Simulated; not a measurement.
# Simulated STM of Au(332), part 2 of 2

Aim: Tersoff-Hamann images and vacuum spectra of Au(332).

Plane-wave DFT, PBE, built-in PAW (the session's first sound run).

So far, work function, upper face (eV): step 2 (relaxation) 5.16.

## (3) Band densities for the images (continued)

Band density in the cb plane at fractional x = 0.500, with atoms of Au within 0.2 Å of it.

Ten steps, logarithmic in the rise over the least value, from '0' (0.00 Å⁻³) to '9' (0.11 Å⁻³), each cell a mean:
```
00134566765446788764444443334444433210000000
01235778987434565543344443344444432110000000
01235678987423444333344433356765432100000000
01234566764334444333444433689976532100000000
01234444443334444345565433689877542100000000
01234444433334443467887643567766432100000000
11234454443455543478998754445554321000000000
12334444445678864456776543445544321000000000
12445543336899975444444434455543211000000000
23566776435788764444443334444443210000000000
24677998633455443344443345555443210000000000
24677887633344333344433467876543210000000000
23466765434444334444432579987653210000000000
12234444444444445576543468877643100000000000
00122333444444457898764455555432100000000000
00011234566654456798764444444332211000000000
00001246778875335666544444444444322100000000
00001346779986334444433444444566543210000000
00001245678764334444333444335787765321000000
00011234555543344443445554337898775421000000
00012344454433344434578887435788765321000000
00012344554433444444689987533455554311000000
00112344444445677654578776433444443210000000
00123445544446899875445544334454443210000000
```
Columns run along c (16.0 Å, from fractional 0.25 to 0.87 of the cell), rows up along b (13.5 Å). Atoms in or near the plane, at fractional coordinates: Au at (0.33, 0.55), Au at (0.36, 0.91), Au at (0.40, 0.27), Au at (0.43, 0.64), Au at (0.47, 0.00), Au at (0.51, 0.37), Au at (0.54, 0.73), Au at (0.57, 0.10), Au at (0.62, 0.47), Au at (0.65, 0.82), Au at (0.68, 0.18).

By hand: a state at energy E under a flat barrier decays with κ = 0.512 √(barrier in eV) Å⁻¹. For the window at +0.1 V the mean barrier is 5.18 − (+0.05) = 5.13 eV, so κ = 1.16 Å⁻¹ for states at the zone centre; the fit gives 1.22 Å⁻¹. It is larger, as for states with momentum along the surface, which decay faster.

Over the biases and setpoints the corrugation runs from 1.2 to 1.7 Å.

## (4) The same run with other settings

A run with a changed input: it repeats the earlier run that gave the images with kpoints.mp_grid.grid from [20, 6, 1] to [5, 2, 1]; its output block differs too.

The input, input.yaml:

```yaml
crystal:
  lattice:
    - [2.88499567, 0.0, 0.0]
    - [0.0, 13.53182914, 0.0]
    - [0.0, 0.0, 25.6985892273]
  atoms:
    - { symbol: Au, position: [0.5, 0.54545455, 0.3307574562] }
    - { symbol: Au, position: [0.0, 0.72727273, 0.3476817106] }
    - { symbol: Au, position: [0.5, 0.90909091, 0.3646059649] }
    - { symbol: Au, position: [0.0, 0.09090909, 0.3815302193] }
    - { symbol: Au, position: [0.5, 0.27272727, 0.3984544737] }
    - { symbol: Au, position: [0.0, 0.45454545, 0.4153787281] }
    - { symbol: Au, position: [0.5, 0.63636364, 0.4323029825] }
    - { symbol: Au, position: [0.0, 0.8197474538, 0.4543974026] }
    - { symbol: Au, position: [0.5, 0.0043276036, 0.4716197458] }
    - { symbol: Au, position: [0.0, 0.1907094437, 0.4884923298] }
    - { symbol: Au, position: [0.5, 0.3710906807, 0.5081216893] }
    - { symbol: Au, position: [0.0, 0.5534845416, 0.5216473928] }
    - { symbol: Au, position: [0.5, 0.7335651077, 0.541722079] }
    - { symbol: Au, position: [0.0, 0.916795267, 0.5597206747] }
    - { symbol: Au, position: [0.5, 0.1023954673, 0.5734647816] }
    - { symbol: Au, position: [0.0, 0.2923455749, 0.6013341867] }
    - { symbol: Au, position: [0.5, 0.4719249299, 0.6152849186] }
    - { symbol: Au, position: [0.0, 0.6465940022, 0.6340100294] }
    - { symbol: Au, position: [0.5, 0.8224706634, 0.6508069327] }
    - { symbol: Au, position: [0.0, -0.0016434256, 0.6675692541] }
    - { symbol: Au, position: [0.5, 0.1766536046, 0.6765392112] }
kpoints:
  mp_grid: { grid: [5, 2, 1] }
hamiltonian:
  xc: pbe
scf:
  occupations: { method: fermi_dirac, width: 0.05 }
  convergence: { dr2_threshold: 1.0e-09 }
  n_extra_bands: 39
efield:
  axis: 3
  dipole_correction: true
  ramp_position: 0.97
  ramp_width: 0.06
output:
  band_densities: [{ e_range: [-0.5, 0] }, { e_range: [0, 0.5] }]
  write_potential: true
  write_density: true
  volumetric_format: npy
```

Run with:

```bash
$ dft run input.yaml --threads 4 --pin off --max-ram 12288MiB --backend cpu --events-out ev --progress --plain --runs-dir out
```

It took 97 s on 4 threads of Arm Neoverse V1, shared host; peak memory 4.6 GiB; 6.4 min of CPU time.

```csv
quantity,this run,earlier run,difference
"work function, upper face (eV)",5.154,5.179,-0.025
"work function, lower face (eV)",5.107,5.132,-0.025
dipole along the normal (e·Å),-0.01027,-0.01022,-4.9e-5
decay constant at -0.5 V (Å⁻¹),1.240,1.227,0.013
"corrugation at -0.5 V, setpoint from 3 Å (Å)",1.515,1.567,-0.052
decay constant at +0.5 V (Å⁻¹),1.174,1.184,-0.0100
```

What moves beyond 0.01 in its unit (for the dipole 0.5 % and 5e-5 e·Å, for corrugations under 0.1 Å a tenth of their size): corrugation at -0.5 V, setpoint from 3 Å (-0.0522 Å), work function, lower face (-0.0251 eV), work function, upper face (-0.0248 eV) and decay constant at -0.5 V (+0.0132 Å⁻¹).

The change shows in the results, which are not taken further.

## (5) Varying the input

Another changed input: it repeats the earlier run that gave the images with basis.ecutrho_ratio to 4, scf.mixing.algorithm to broyden and scf.mixing.beta to 0.5; its output block differs too.

input.yaml, as its differences from that of step 4:

```diff
@@ -28,3 +28,3 @@
 kpoints:
-  mp_grid: { grid: [5, 2, 1] }
+  mp_grid: { grid: [20, 6, 1] }
 hamiltonian:
@@ -35,2 +35,3 @@
   n_extra_bands: 39
+  mixing: { algorithm: broyden, beta: 0.5 }
 efield:
@@ -45 +46,3 @@
   volumetric_format: npy
+basis:
+  ecutrho_ratio: 4
```

It took 12 min on 4 threads; peak memory 11 GiB; 48 min of CPU time.

Numbers from this step:

| Item | Value |
| --- | --- |
| dipole along the normal | -0.01023 e·Å |
| step between the vacuum levels | 0.04740 eV |

Tip height over the top atom over a1 and a2. Constant current at the density 4.442e-05 e/Å^3, sample bias -0.5 V.

Ten even steps from '_' (1.92 Å) to '@' (3.47 Å):
```
%%%%##################################%%
############******************##########
****************************************
++++++++++++++++++++++++++++++++++++++++
========================================
----------------==========--------------
----------------------------------------
::::::::::::::::::::::::::::::::::::::::
::::::::::::::::::::::::::::::::::::::::
::::..................................::
........................................
________________________________________
________________________________________
________________________________________
........::::::::::::::::::::::::::......
==============++++++++++++++============
########################################
%%%%%%%%%%%%%%%%%%%%%%%%%%%%%%%%%%%%%%%%
@@@@@@@@@@@@@@@@@@@@@@@@@@@@@@@@@@@@@@@@
@@@@@@@@@@@@@@@@@@@@@@@@@@@@@@@@@@@@@@@@
@@@@@@@@@@@@@@@@@@@@@@@@@@@@@@@@@@@@@@@@
@@@@@@@@@@@@@@@@@@@@@@@@@@@@@@@@@@@@@@@@
%%%%%%%%%%%%%%%%%%%%%%%%%%%%%%%%%%%%%%%%
%%%%%%%%%%%%%%%%%%%%%%%%%%%%%%%%%%%%%%%%
```
Columns: a1 from 0 to 0.95; rows upwards: a2 from 0 to 0.958.

Tip height over the top atom over a1 and a2. Constant current at the density 5.843e-05 e/Å^3, sample bias +0.5 V.

Ten even steps from '0' (1.90 Å) to '9' (3.47 Å):
```
88888877777777788888
77777777777777777777
66666666666666666666
55555555555555555555
44444455555555544444
33344444444444444433
33333333333333333333
22222222222222222222
22222222222222222222
11111111111111111111
11111111111111111111
00000000000000000000
00000000000000000000
00000000000000000000
11111112222222111111
44444444444444444444
66666777777777776666
88888888888888888888
99999999999999999999
99999999999999999999
99999999999999999999
99999999999999999999
99999988888888899999
88888888888888888888
```
Columns: a1 from 0 to 0.95; rows upwards: a2 from 0 to 0.958.

```csv
quantity,this run,earlier run,difference
"work function, upper face (eV)",5.179,5.179,5.3e-6
"work function, lower face (eV)",5.132,5.132,-1.3e-5
dipole along the normal (e·Å),-0.01023,-0.01022,-3.9e-6
decay constant at -0.5 V (Å⁻¹),1.227,1.227,-4.7e-6
"corrugation at -0.5 V, setpoint from 3 Å (Å)",1.567,1.567,8.8e-9
decay constant at +0.5 V (Å⁻¹),1.184,1.184,-7.2e-6
"corrugation at +0.5 V, setpoint from 3 Å (Å)",1.589,1.589,1.7e-6
```

Nothing in the table moves by 0.01 in its unit (for the dipole 0.5 % and 5e-5 e·Å).

## (6) Summary of results

* work function: 5.18 eV
* filled states, sample bias -0.1 V, setpoint the mean density at 3 Å: corrugation 1.7 Å, highest over Au
* filled states, sample bias -0.1 V, setpoint the mean density at 5 Å: corrugation 1.5 Å, highest over Au
* filled states, sample bias -0.5 V, setpoint the mean density at 3 Å: corrugation 1.6 Å, highest over Au
* filled states, sample bias -0.5 V, setpoint the mean density at 5 Å: corrugation 1.3 Å, highest over Au
* filled states, sample bias -1 V, setpoint the mean density at 3 Å: corrugation 1.5 Å, highest over Au
* filled states, sample bias -1 V, setpoint the mean density at 5 Å: corrugation 1.3 Å, highest over Au
* empty states, sample bias +0.1 V, setpoint the mean density at 3 Å: corrugation 1.4 Å, highest over Au
* empty states, sample bias +0.1 V, setpoint the mean density at 5 Å: corrugation 1.2 Å, highest 1.0 Å off the nearest upper atom (Au)
* empty states, sample bias +0.5 V, setpoint the mean density at 3 Å: corrugation 1.6 Å, highest over Au
* empty states, sample bias +0.5 V, setpoint the mean density at 5 Å: corrugation 1.3 Å, highest over Au
* empty states, sample bias +1 V, setpoint the mean density at 3 Å: corrugation 1.7 Å, highest over Au
* empty states, sample bias +1 V, setpoint the mean density at 5 Å: corrugation 1.4 Å, highest over Au

What this shows: The bright spots lie over Au in the filled states and over Au or, by bias and height, over a point to the side of Au in the empty states, with corrugations from 1.2 to 1.7 Å. Between 3 and 5 Å the density falls as exp(−2κz) with κ from 1.15 to 1.25 Å⁻¹, so the current drops by a factor of 10 to 12 per ångström. On this stepped face the corrugation is mostly the profile of the step. Windows of 0.1 eV or less hold few states of the mesh, so their images are sensitive to sampling. The Tersoff-Hamann model takes an s-wave tip and leaves out forces between tip and sample. The in-plane cell was held at the value typed in, not relaxed. Spin-orbit coupling is left out, which matters for the bands of elements this heavy.

[Logs are printed without paths, hosts, clocks, repeated set-up lines and the standing remarks that a program may print on its own settings, such as how far it seeks lower states.]

[Hosts, paths, dates, database ids (printed as entryN), source tags and the programs' standing remarks are cut or masked in the printed files.]
